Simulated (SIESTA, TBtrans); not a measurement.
## Transport through 5 atomic layers of Ge(001), Ge-terminated, between Fe(100) leads (relaxed at zero bias, lead layers held)

Aim: how much does the transmission of 5 atomic layers of Ge(001), Ge-terminated, between Fe(100) leads (relaxed at zero bias, lead layers held) hang on the level of theory, and what does each level cost? The current runs along the third cell vector; the first and last atoms are layers of the leads.

Calculated with SIESTA 5.4.2 and TBtrans 5.4.2; PBE, numerical atomic orbitals (DZP), PseudoDojo norm-conserving files converted to PSML; other levels are named step by step, in the first sound run; inputs show where later runs differ.

This is a report of a sequence of runs, with most program output left out.

## (1) Set-up

The cell holds 39 atoms: 34 Fe and 5 Ge. Cell: a = 4.002 Å, b = 4.002 Å, c = 31.810 Å, α = 90.0°, β = 90.0°, γ = 90.0°. Regions: left electrode layer, 12 atoms (12 Fe); scattering region, 15 atoms (10 Fe and 5 Ge); right electrode layer, 12 atoms (12 Fe). The structure's axis is c.

## (2) Relaxing the channel

Contact distances set the coupling to the leads, so they are relaxed before any transport step; the lead layers are held so that they stay copies of the electrode cell.

Input file RELAX.fdf:

```
SystemLabel RELAX
NumberOfAtoms 39
NumberOfSpecies 2
%block ChemicalSpeciesLabel
  1 26 Fe
  2 32 Ge
%endblock ChemicalSpeciesLabel
LatticeConstant 1.0 Ang
%block LatticeVectors
  4.002224 0.000000 0.000000
  0.000000 4.002224 0.000000
  0.000000 0.000000 31.809970
%endblock LatticeVectors
AtomicCoordinatesFormat Ang
%block AtomicCoordinatesAndAtomicSpecies
  0.000000 0.000000 0.707500 1
  2.001112 2.001112 0.707500 1
  2.001112 0.000000 2.122500 1
  0.000000 2.001112 2.122500 1
  0.000000 0.000000 3.537500 1
  2.001112 2.001112 3.537500 1
  2.001112 0.000000 4.952500 1
  0.000000 2.001112 4.952500 1
  0.000000 0.000000 6.367500 1
  2.001112 2.001112 6.367500 1
  2.001112 0.000000 7.782500 1
  0.000000 2.001112 7.782500 1
  0.000000 0.000000 9.197500 1
  2.001112 2.001112 9.197500 1
  2.001112 0.000000 10.612500 1
  0.000000 2.001112 10.612500 1
  0.000000 0.000000 12.272485 2
  2.001112 0.000000 13.734985 2
  2.001112 2.001112 15.197485 2
  0.000000 2.001112 16.659985 2
  0.000000 0.000000 18.122485 2
  2.001112 0.000000 19.782470 1
  0.000000 2.001112 19.782470 1
  0.000000 0.000000 21.197470 1
  2.001112 2.001112 21.197470 1
  2.001112 0.000000 22.612470 1
  0.000000 2.001112 22.612470 1
  0.000000 0.000000 24.027470 1
  2.001112 2.001112 24.027470 1
  2.001112 0.000000 25.442470 1
  0.000000 2.001112 25.442470 1
  0.000000 0.000000 26.857470 1
  2.001112 2.001112 26.857470 1
  2.001112 0.000000 28.272470 1
  0.000000 2.001112 28.272470 1
  0.000000 0.000000 29.687470 1
  2.001112 2.001112 29.687470 1
  2.001112 0.000000 31.102470 1
  0.000000 2.001112 31.102470 1
%endblock AtomicCoordinatesAndAtomicSpecies
%block DM.InitSpin
  1 2.50
  2 2.50
  3 2.50
  4 2.50
  5 2.50
  6 2.50
  7 2.50
  8 2.50
  9 2.50
  10 2.50
  11 2.50
  12 2.50
  13 2.50
  14 2.50
  15 2.50
  16 2.50
  22 2.50
  23 2.50
  24 2.50
  25 2.50
  26 2.50
  27 2.50
  28 2.50
  29 2.50
  30 2.50
  31 2.50
  32 2.50
  33 2.50
  34 2.50
  35 2.50
  36 2.50
  37 2.50
  38 2.50
  39 2.50
%endblock DM.InitSpin
XC.Functional GGA
XC.Authors PBE
PAO.BasisSize DZP
PAO.EnergyShift 0.01 Ry
PAO.SplitNorm 0.15
Mesh.Cutoff 200 Ry
ElectronicTemperature 1200 K
Spin polarized
MaxSCFIterations 100
SCF.MustConverge false
SCF.DM.Tolerance 0.001
SCF.H.Tolerance 0.01 eV
SCF.Mixer.Method Pulay
SCF.Mixer.Weight 0.1
SCF.Mixer.History 8
WriteMullikenPop 1
%block kgrid.MonkhorstPack
  3 0 0 0.0
  0 3 0 0.0
  0 0 1 0.0
%endblock kgrid.MonkhorstPack
MD.TypeOfRun Broyden
MD.Steps 14
MD.MaxForceTol 0.1 eV/Ang
MD.MaxDispl 0.15 Ang
Geometry.Must.Converge false
WriteForces true
WriteMDXmol true
%block Geometry.Constraints
  atom [1 -- 12]
  atom [28 -- 39]
%endblock Geometry.Constraints
```

Command:

```sh
$ OMP_NUM_THREADS=1 mpirun -n 8 siesta RELAX.fdf > relax.out
```

Run time: 53 min. Hardware: 8 MPI ranks of Arm Neoverse N1, shared host; peak memory 1.9 GiB.

Step by step:

```csv
step,energy less that of the first step (eV)
1,0.0000
2,-0.0987
3,-0.2573
4,-0.2720
5,-0.2933
6,-0.3146
7,-0.3153
8,-0.3154
9,-0.3251
10,-0.3379
11,-0.3333
12,-0.3338
13,-0.3366
14,-0.3354
```

The atoms that moved most (Å):

```csv
atom,dx,dy,dz,length
Ge21,0.000,0.000,0.253,0.253
Ge17,0.000,0.000,-0.247,0.247
Ge20,0.000,0.000,0.045,0.045
Ge18,0.000,0.000,-0.043,0.043
Fe23,0.000,0.000,0.037,0.037
Fe22,0.000,0.000,0.036,0.036
Fe16,0.000,0.000,-0.030,0.030
Fe15,0.000,0.000,-0.029,0.029
```

Final coordinates:

```xyz
39
Lattice="4.0022 0.0000 0.0000 0.0000 4.0022 0.0000 0.0000 0.0000 31.8100" Properties=species:S:1:pos:R:3 pbc="T T T"
Fe    0.0000    0.0000    0.7075
Fe    2.0011    2.0011    0.7075
Fe    2.0011    0.0000    2.1225
Fe    0.0000    2.0011    2.1225
Fe    0.0000    0.0000    3.5375
Fe    2.0011    2.0011    3.5375
Fe    2.0011    0.0000    4.9525
Fe    0.0000    2.0011    4.9525
Fe    0.0000    0.0000    6.3675
Fe    2.0011    2.0011    6.3675
Fe    2.0011    0.0000    7.7825
Fe    0.0000    2.0011    7.7825
Fe    0.0000    0.0000    9.1836
Fe    2.0011    2.0011    9.1854
Fe    2.0011    0.0000   10.5830
Fe    0.0000    2.0011   10.5826
Ge    0.0000    0.0000   12.0256
Ge    2.0011    0.0000   13.6920
Ge    2.0011    2.0011   15.1985
Ge    0.0000    2.0011   16.7048
Ge    0.0000    0.0000   18.3755
Fe    2.0011    0.0000   19.8186
Fe    0.0000    2.0011   19.8195
Fe    0.0000    0.0000   21.2205
Fe    2.0011    2.0011   21.2194
Fe    2.0011    0.0000   22.6241
Fe    0.0000    2.0011   22.6262
Fe    0.0000    0.0000   24.0275
Fe    2.0011    2.0011   24.0275
Fe    2.0011    0.0000   25.4425
Fe    0.0000    2.0011   25.4425
Fe    0.0000    0.0000   26.8575
Fe    2.0011    2.0011   26.8575
Fe    2.0011    0.0000   28.2725
Fe    0.0000    2.0011   28.2725
Fe    0.0000    0.0000   29.6875
Fe    2.0011    2.0011   29.6875
Fe    2.0011    0.0000   31.1025
Fe    0.0000    2.0011   31.1025
```

This step gave:

```
free energy                            : -128073.7101 eV
Fermi energy                           : -4.424 eV
orbitals                               : 736
largest force component on a free atom : 0.05951 eV/Å
geometry steps                         : 15
```

Mulliken moment by element, in μB:

```
element  atoms   mean  spread (r.m.s.)  least  largest
     Fe     34   2.27             0.10   2.21     2.53
     Ge      5  -0.07             0.12  -0.22     0.03
```

The atoms farthest from the mean of their element:

| atom | x, y, z (Å) | Mulliken moment (μB) |
| --- | --- | --- |
| Fe23 | 0.00, 2.00, 19.82 | 2.53 |
| Fe15 | 2.00, 0.00, 10.58 | 2.53 |
| Fe22 | 2.00, 0.00, 19.82 | 2.53 |
| Fe16 | 0.00, 2.00, 10.58 | 2.52 |
| Ge17 | 0.00, 0.00, 12.03 | -0.22 |
| Ge21 | 0.00, 0.00, 18.38 | -0.22 |
| Ge20 | 0.00, 2.00, 16.70 | 0.03 |
| Ge18 | 2.00, 0.00, 13.69 | 0.03 |

The path lists 14 of the run's 15 geometries; the energy of the last one is missing from the table. From the first geometry to the last the energy changes by -0.339 eV.

## (3) The electrode

This step: PBE, numerical atomic orbitals (DZP), PseudoDojo norm-conserving files converted to PSML; periodic bulk run (SIESTA 5.4.2).

System of this step: principal layer of the lead. The cell holds 12 atoms: 12 Fe. Its edges and angles: a = 4.002 Å, b = 4.002 Å, c = 8.490 Å, α = 90.0°, β = 90.0°, γ = 90.0°. The structure's axis is c.

The half-infinite leads enter through self-energies, which come from the Hamiltonian of one bulk principal layer. This run also gives the lead's Fermi level, to which the junction is matched.

Input file ELEC.fdf:

```
SystemLabel ELEC
NumberOfAtoms 12
NumberOfSpecies 2
%block ChemicalSpeciesLabel
  1 26 Fe
  2 32 Ge
%endblock ChemicalSpeciesLabel
LatticeConstant 1.0 Ang
%block LatticeVectors
  4.002224 0.000000 0.000000
  0.000000 4.002224 0.000000
  0.000000 0.000000 8.490000
%endblock LatticeVectors
AtomicCoordinatesFormat Ang
%block AtomicCoordinatesAndAtomicSpecies
  0.000000 0.000000 0.707500 1
  2.001112 2.001112 0.707500 1
  2.001112 0.000000 2.122500 1
  0.000000 2.001112 2.122500 1
  0.000000 0.000000 3.537500 1
  2.001112 2.001112 3.537500 1
  2.001112 0.000000 4.952500 1
  0.000000 2.001112 4.952500 1
  0.000000 0.000000 6.367500 1
  2.001112 2.001112 6.367500 1
  2.001112 0.000000 7.782500 1
  0.000000 2.001112 7.782500 1
%endblock AtomicCoordinatesAndAtomicSpecies
%block DM.InitSpin
  1 2.50
  2 2.50
  3 2.50
  4 2.50
  5 2.50
  6 2.50
  7 2.50
  8 2.50
  9 2.50
  10 2.50
  11 2.50
  12 2.50
%endblock DM.InitSpin
XC.Functional GGA
XC.Authors PBE
PAO.BasisSize DZP
PAO.EnergyShift 0.01 Ry
PAO.SplitNorm 0.15
Mesh.Cutoff 300 Ry
ElectronicTemperature 300 K
Spin polarized
MaxSCFIterations 200
SCF.MustConverge true
SCF.DM.Tolerance 0.0001
SCF.H.Tolerance 0.001 eV
SCF.Mixer.Method Pulay
SCF.Mixer.Weight 0.05
SCF.Mixer.History 10
WriteMullikenPop 1
%block kgrid.MonkhorstPack
  6 0 0 0.0
  0 6 0 0.0
  0 0 12 0.0
%endblock kgrid.MonkhorstPack
Diag.ParallelOverK true
TS.HS.Save true
TS.DE.Save true
```

Command:

```sh
$ OMP_NUM_THREADS=1 mpirun -n 8 siesta ELEC.fdf > periodic.lead.out
```

It took 89 s on 8 MPI ranks; peak memory 1.6 GiB.

This step gave:

| Property | Result |
| --- | --- |
| free energy | -40915.9490 eV |
| Fermi energy | -4.727 eV |
| orbitals | 228 |
| largest coupling past the next principal layer | 0 eV |

Mulliken moment by atom:

```
atom  Mulliken moment (μB)
 Fe1                  2.22
 Fe2                  2.22
 Fe3                  2.22
 Fe4                  2.22
 Fe5                  2.22
 Fe6                  2.22
 Fe7                  2.22
 Fe8                  2.22
 Fe9                  2.22
Fe10                  2.22
Fe11                  2.22
Fe12                  2.22
```

SIESTA lists orbital radii in bohr. The longest on the lead's atoms, 6.58 bohr, is 3.48 Å, so two such orbitals overlap up to 6.96 Å; the nearest atoms of layers two apart are 10.11 Å apart. The projectors of the pseudopotentials let the Hamiltonian reach a little farther than the overlap.

A principal layer may touch only the next one. The stored Hamiltonian has no element past the next layer.

## (4) The junction at zero bias, case PBE, DZP, periodic

This step: PBE, numerical atomic orbitals (DZP), PseudoDojo norm-conserving files converted to PSML; periodic run of the junction (SIESTA 5.4.2).

System of this step: 5 atomic layers of Ge(001), Ge-terminated, between Fe(100) leads as built, then relaxed. The cell holds 39 atoms: 34 Fe and 5 Ge. Its edges and angles: a = 4.002 Å, b = 4.002 Å, c = 31.810 Å, α = 90.0°, β = 90.0°, γ = 90.0°. Regions: left electrode layer, 12 atoms (12 Fe); scattering region, 15 atoms (10 Fe and 5 Ge); right electrode layer, 12 atoms (12 Fe). The structure's axis is c.

The junction runs as a periodic cell, and its Hamiltonian is saved for the transmission.

Input file DEV.fdf:

```
SystemLabel DEV
NumberOfAtoms 39
NumberOfSpecies 2
%block ChemicalSpeciesLabel
  1 26 Fe
  2 32 Ge
%endblock ChemicalSpeciesLabel
LatticeConstant 1.0 Ang
%block LatticeVectors
  4.002224 0.000000 0.000000
  0.000000 4.002224 0.000000
  0.000000 0.000000 31.809970
%endblock LatticeVectors
AtomicCoordinatesFormat Ang
%block AtomicCoordinatesAndAtomicSpecies
  0.000000 0.000000 0.707500 1
  2.001112 2.001112 0.707500 1
  2.001112 0.000000 2.122500 1
  0.000000 2.001112 2.122500 1
  0.000000 0.000000 3.537500 1
  2.001112 2.001112 3.537500 1
  2.001112 0.000000 4.952500 1
  0.000000 2.001112 4.952500 1
  0.000000 0.000000 6.367500 1
  2.001112 2.001112 6.367500 1
  2.001112 0.000000 7.782500 1
  0.000000 2.001112 7.782500 1
  0.000000 0.000000 9.183607 1
  2.001112 2.001112 9.185432 1
  2.001112 0.000000 10.583001 1
  0.000000 2.001112 10.582625 1
  0.000000 0.000000 12.025570 2
  2.001112 0.000001 13.691972 2
  2.001112 2.001113 15.198527 2
  0.000001 2.001112 16.704791 2
  0.000000 0.000000 18.375491 2
  2.001109 -0.000000 19.818598 1
  -0.000000 2.001112 19.819486 1
  0.000027 0.000003 21.220514 1
  2.001112 2.001112 21.219396 1
  2.001111 -0.000000 22.624111 1
  -0.000001 2.001112 22.626178 1
  0.000000 0.000000 24.027470 1
  2.001112 2.001112 24.027470 1
  2.001112 0.000000 25.442470 1
  0.000000 2.001112 25.442470 1
  0.000000 0.000000 26.857470 1
  2.001112 2.001112 26.857470 1
  2.001112 0.000000 28.272470 1
  0.000000 2.001112 28.272470 1
  0.000000 0.000000 29.687470 1
  2.001112 2.001112 29.687470 1
  2.001112 0.000000 31.102470 1
  0.000000 2.001112 31.102470 1
%endblock AtomicCoordinatesAndAtomicSpecies
%block DM.InitSpin
  1 2.50
  2 2.50
  3 2.50
  4 2.50
  5 2.50
  6 2.50
  7 2.50
  8 2.50
  9 2.50
  10 2.50
  11 2.50
  12 2.50
  13 2.50
  14 2.50
  15 2.50
  16 2.50
  22 2.50
  23 2.50
  24 2.50
  25 2.50
  26 2.50
  27 2.50
  28 2.50
  29 2.50
  30 2.50
  31 2.50
  32 2.50
  33 2.50
  34 2.50
  35 2.50
  36 2.50
  37 2.50
  38 2.50
  39 2.50
%endblock DM.InitSpin
XC.Functional GGA
XC.Authors PBE
PAO.BasisSize DZP
PAO.EnergyShift 0.01 Ry
PAO.SplitNorm 0.15
Mesh.Cutoff 300 Ry
ElectronicTemperature 300 K
Spin polarized
MaxSCFIterations 200
SCF.MustConverge true
SCF.DM.Tolerance 0.0001
SCF.H.Tolerance 0.001 eV
SCF.Mixer.Method Pulay
SCF.Mixer.Weight 0.05
SCF.Mixer.History 10
WriteMullikenPop 1
%block kgrid.MonkhorstPack
  6 0 0 0.0
  0 6 0 0.0
  0 0 2 0.0
%endblock kgrid.MonkhorstPack
%block TS.Elecs
  Left
  Right
%endblock TS.Elecs
%block TS.Elec.Left
  HS ELEC.TSHS
  DM-init bulk
  chemical-potential Left
  semi-inf-direction -A3
  electrode-position 1
  bulk true
  Eta 0.0001 eV
  Out-of-core true
  tbt.Out-of-core false
%endblock TS.Elec.Left
%block TS.Elec.Right
  HS ELEC.TSHS
  DM-init bulk
  chemical-potential Right
  semi-inf-direction +A3
  electrode-position end -1
  bulk true
  Eta 0.0001 eV
  Out-of-core true
  tbt.Out-of-core false
%endblock TS.Elec.Right
%block TS.ChemPots
  Left
  Right
%endblock TS.ChemPots
%block TS.ChemPot.Left
  mu V/2
  contour.eq
    begin
      C-Left
      T-Left
    end
%endblock TS.ChemPot.Left
%block TS.Contour.C-Left
  part circle
  from -110.0 eV + V/2 to -10 kT + V/2
  points 40
  method g-legendre
%endblock TS.Contour.C-Left
%block TS.Contour.T-Left
  part tail
  from prev to inf
  points 10
  method g-fermi
%endblock TS.Contour.T-Left
%block TS.ChemPot.Right
  mu -V/2
  contour.eq
    begin
      C-Right
      T-Right
    end
%endblock TS.ChemPot.Right
%block TS.Contour.C-Right
  part circle
  from -110.0 eV - V/2 to -10 kT - V/2
  points 40
  method g-legendre
%endblock TS.Contour.C-Right
%block TS.Contour.T-Right
  part tail
  from prev to inf
  points 10
  method g-fermi
%endblock TS.Contour.T-Right
TS.Elecs.Neglect.Principal true
TS.Contours.Eq.Pole 2.5 eV
%block TS.Contours.nEq
  neq
%endblock TS.Contours.nEq
%block TS.Contour.nEq.neq
  part line
  from -|V|/2 - 5 kT to |V|/2 + 5 kT
  delta 0.02 eV
  method mid-rule
%endblock TS.Contour.nEq.neq
Diag.ParallelOverK true
SaveElectrostaticPotential true
DM.UseSaveDM true
SolutionMethod diagon
TS.HS.Save true
```

Command:

```sh
$ OMP_NUM_THREADS=1 mpirun -n 8 siesta DEV.fdf > periodic.scf0.out
```

Run time: 37 min. Hardware: 8 MPI ranks; peak memory 2.8 GiB.

This step gave:

* free energy: -128072.8379 eV
* Fermi energy: -4.471 eV
* orbitals: 736

Mulliken moment by element, in μB:

```csv
element,atoms,mean,spread (r.m.s.),least,largest
Fe,34,2.29,0.12,2.20,2.59
Ge,5,-0.07,0.12,-0.22,0.03
```

The atoms farthest from the mean of their element:

```csv
atom,"x, y, z (Å)",Mulliken moment (μB)
Fe23,"0.00, 2.00, 19.82",2.59
Fe15,"2.00, 0.00, 10.58",2.59
Fe22,"2.00, 0.00, 19.82",2.58
Fe16,"0.00, 2.00, 10.58",2.58
Ge21,"0.00, 0.00, 18.38",-0.22
Ge17,"0.00, 0.00, 12.03",-0.22
Ge19,"2.00, 2.00, 15.20",0.03
Ge18,"2.00, 0.00, 13.69",0.02
```

This run is periodic; the leads' self-energies come in only at the next step.

[end of part 1 of 2]

[Logs are printed without paths, hosts, clocks, repeated set-up lines and the standing remarks that a program may print on its own settings, such as how far it seeks lower states.]

[Hosts, paths, dates, database ids (printed as entryN), source tags and the programs' standing remarks are cut or masked in the printed files.]
